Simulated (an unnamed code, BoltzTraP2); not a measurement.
# Carriers in TlZnCl3 (invented, perovskite type), part 4 of 4

How do electrons and holes move in TlZnCl3 (invented, perovskite type)? Find the band edges, their curvature and the transport coefficients against doping.

unnamed code; DFT LDA, scalar-relativistic, plane waves, PAW.

So far, gap on the ground-state mesh (eV): step 2 (a first look on a coarse mesh) 0.927; step 3 (relaxing cell and atoms, k-mesh 6×6×6, smearing width 0.02 eV) 1.58; step 7 (k-mesh 6×6×6, smearing width 0.01 eV, other band count) 1.58.

### 9. BoltzTraP2

A public code on the same bands checks the own sums.

This step: DFT LDA, scalar-relativistic, plane waves, PAW; rigid bands, constant relaxation time (BoltzTraP2 26.3.1).

Launch:

```console
$ btp2 -vv -n 4 interpolate -m 5 -e -0.2 -E 0.2 boltztrap.boltztrap
$ btp2 -vv -n 4 integrate interpolation.bt2 300:1000:300
```

Numbers of over 12 decimals in the logs are rounded to 6 here.

Output:

```text
[... loader messages cut ...]
INFO    │ successfully loaded a VASP calculation
INFO    │ Fermi energy: 0.205556
INFO    │ Number of independent second-order linear response tensors: 1
INFO    │ Nvalence (before BANDANA) = 46.0
INFO    │ BANDANA output
INFO    │ 13 -0.027559 0.031411 True
INFO    │ 14 0.024852 0.067235 True
INFO    │ 15 0.029975 0.089832 True
INFO    │ 16 0.064689 0.106048 True
INFO    │ 17 0.071633 0.138408 True
INFO    │ 18 0.118937 0.173586 True
INFO    │ 19 0.130535 0.173586 True
INFO    │ 20 0.140237 0.173586 True
INFO    │ 21 0.143692 0.176521 True
INFO    │ 22 0.144669 0.176521 True
INFO    │ 23 0.234588 0.411386 True
INFO    │ 24 0.343800 0.439862 True
INFO    │ 25 0.372224 0.439862 True
INFO    │ 26 0.385998 0.439862 True
INFO    │ Nvalence (after BANDANA chops off low and high lying bands) = 20.0
INFO    │ there are 56 irreducible k points in the input
INFO    │ 280 irreducible k points have been requested
INFO    │ 48 unique rotations
INFO    │ 13440 total k points in the sphere
INFO    │ 393 irreducible k points have been generated
INFO    │ the interpolation took 0.0222 s
INFO    │ about to save the results to <dir>
INFO    │ saving the results took 0.027 s
INFO    │ successfully loaded a BT2 calculation
INFO    │ Fermi energy: 0.205556
INFO    │ sucessfully loaded interpolation.bt2
INFO    │ rebuilding the bands took 0.101 s
INFO    │ computing the DOS took 0.0697 s
INFO    │ smoothing the DOS took 0.000427 s
INFO    │ Temperatures: [300. 600. 900.]
INFO    │ Fermi level from DFT: 0.205556
INFO    │ Refined Fermi level: 0.205473
INFO    │ Intrinsic chemical potential for each T: [0.20547285 0.20547285 0.20547285]
INFO    │ Chemical potentials: [-1.13198609e-03 -6.57032442e-04 -1.82078795e-04  2.92874851e-04
INFO    │  ...
INFO    │ computing the FD moments took 0.149 s
INFO    │ trace output file: interpolation.trace
INFO    │ conductivity/seebeck output file: interpolation.condtens
INFO    │ Hall coefficient output file: interpolation.halltens
INFO    │ JSON output file: interpolation.btj
```

Elapsed: 2.4 s, on 4 threads of AMD EPYC 9R45, shared host; peak memory 0.62 GiB; 2.7 s of CPU time.

Resolved: 1.6 or more steps of the interpolation mesh to the thermal or Fermi wavevector, and some 400 points in the thermal shell; interpolated between the rows of .condtens and .halltens to the stated doping; x, y and z agree. Transport, by row:

```
T (K)  doping (cm^-3, + holes)  mu - E_VBM (eV)  S x (uV/K)  sigma/tau x (1/(Ω m s))  kappa_e/tau x (W/(m K s))  R_H xyz, B along z (cm³/C)  resolved by the mesh
  300                 -1.00e21            2.792        -6.5                  6.88e19                    5.28e14                    -0.00666                    no
  300                 -3.00e20            2.206        -0.7                  2.94e19                    1.81e14                     -0.0199                    no
  300                 -1.00e20            1.907       -24.1                  1.17e19                    6.80e13                     -0.0567                    no
  300                 -3.00e19            1.735       -79.9                  4.03e18                    1.97e13                      -0.181                    no
  300                 -1.00e19            1.649      -119.9                  1.17e18                    8.50e12                      -0.661                    no
  300                 -1.00e18            1.559      -300.1                  1.22e17                    6.35e11                       -6.49                    no
  300                  1.00e18            0.147       702.3                  2.95e16                    1.88e11                        4.38                   yes
  300                  1.00e19           0.0873       504.6                  2.94e17                    1.88e12                       0.437                   yes
  300                  3.00e19           0.0583       411.4                  8.77e17                    5.63e12                       0.145                   yes
  300                  1.00e20           0.0253       312.1                  2.87e18                    1.86e13                      0.0427                   yes
  300                  3.00e20          -0.0083       228.9                  8.27e18                    5.45e13                      0.0136                   yes
  300                  1.00e21          -0.0537       155.2                  2.51e19                    1.68e14                      0.0038                    no
  600                 -1.00e21             2.79       -10.3                  7.15e19                    1.12e15                    -0.00637                   yes
  600                 -3.00e20            2.205       -26.7                  2.77e19                    4.06e14                     -0.0209                    no
  600                 -1.00e20              1.9       -61.7                  1.06e19                    1.41e14                     -0.0625                    no
  600                 -3.00e19            1.718      -122.9                  3.52e18                    4.15e13                      -0.204                    no
  600                 -1.00e19            1.619      -202.5                  1.19e18                    1.38e13                      -0.626                    no
  600                 -1.00e18            1.479      -390.3                  1.19e17                    1.34e12                       -6.33                    no
  600                  1.00e18           0.3592       816.4                  2.43e16                    2.42e11                        4.11                   yes
  600                  1.00e19             0.24       618.2                  2.43e17                    2.44e12                       0.411                   yes
  600                  3.00e19            0.183       523.8                  7.27e17                    7.31e12                       0.137                   yes
  600                  1.00e20           0.1197         421                  2.41e18                    2.42e13                       0.041                   yes
  600                  3.00e20           0.0602       328.8                  7.16e18                    7.17e13                      0.0136                   yes
  600                  1.00e21          -0.0113       231.8                  2.32e19                    2.29e14                     0.00404                   yes
  900                 -1.00e21            2.787       -24.4                  7.29e19                    1.62e15                     -0.0062                   yes
  900                 -3.00e20            2.198       -50.2                  2.76e19                    5.85e14                     -0.0208                    no
  900                 -1.00e20            1.888       -92.8                  1.03e19                    2.05e14                     -0.0631                    no
  900                 -3.00e19            1.691      -165.9                  3.37e18                    5.93e13                      -0.208                    no
  900                 -1.00e19            1.572      -250.6                  1.15e18                    1.93e13                      -0.625                   yes
  900                 -1.00e18            1.377      -443.8                  1.16e17                    1.90e12                       -6.28                   yes
  900                  1.00e18           0.5936       862.4                  2.16e16                    2.85e11                        4.37                   yes
  900                  1.00e19           0.4149       664.6                  2.16e17                    2.67e12                       0.438                   yes
  900                  3.00e19           0.3295         570                  6.47e17                    8.00e12                       0.146                   yes
  900                  1.00e20           0.2354       466.5                  2.15e18                    2.66e13                      0.0438                   yes
  900                  3.00e20            0.148       372.5                  6.42e18                    7.95e13                      0.0146                   yes
  900                  1.00e21           0.0472       270.9                  2.10e19                    2.61e14                     0.00442                   yes
```

Where its mesh resolves the carriers it lies within 6 µV/K of the own sums, in the mean over directions.

### 10. Summary of results

```yaml
gap: 1.580 eV, indirect
valence_band_maximum: R
conduction_band_minimum: Γ
electron_masses_m: 0.216, 0.216, 0.216
hole_masses_along_100_from_the_top_branch_down_m: 37, 0.266
hole_masses_along_111_from_the_top_branch_down_m: 0.529, 0.529, 1.77
seebeck_coefficient_at_300_k_p_type_1e19_cm_minus3_x_y_z: 510, 510, 510 µV/K
```

In words: TlZnCl3 (invented, perovskite type) has an indirect gap of 1.58 eV at this level, from R to Γ, with conductivity masses of 0.22 mₑ (from the curvature) for electrons and 0.96 mₑ (thermal average) for holes. The conduction valley is nearly isotropic. The valence top is 2-fold degenerate, so holes have several branches whose masses depend on direction. At 1e20 cm⁻³ and 300 K the power factor over τ is larger for holes, by a factor of 26; equal relaxation times are assumed, which favours heavy bands. BoltzTraP2 and the finer own interpolation differ by 0 µV/K in the median over 19 shared points, 5 at most. Between 1e17 and 1e18 cm⁻³ the Seebeck coefficient of holes falls by 198 µV/K, the (k/e) ln 10 = 198 µV/K a decade of a non-degenerate gas. Semilocal functionals usually give gaps that are too small, and light masses that are too light along with them. Spin–orbit coupling is left out, which can shift and split bands of the heavier elements. The structure was built on a prototype and is not known to exist; its stability against other structures was not tested.

[Launcher and loader lines and one remark on files are left out of these logs.]

[Logs are printed without paths, hosts, clocks, repeated set-up lines and the standing remarks that a program may print on its own settings, such as how far it seeks lower states.]

[Hosts, paths, dates, database ids (printed as entryN), source tags and the programs' standing remarks are cut or masked in the printed files.]
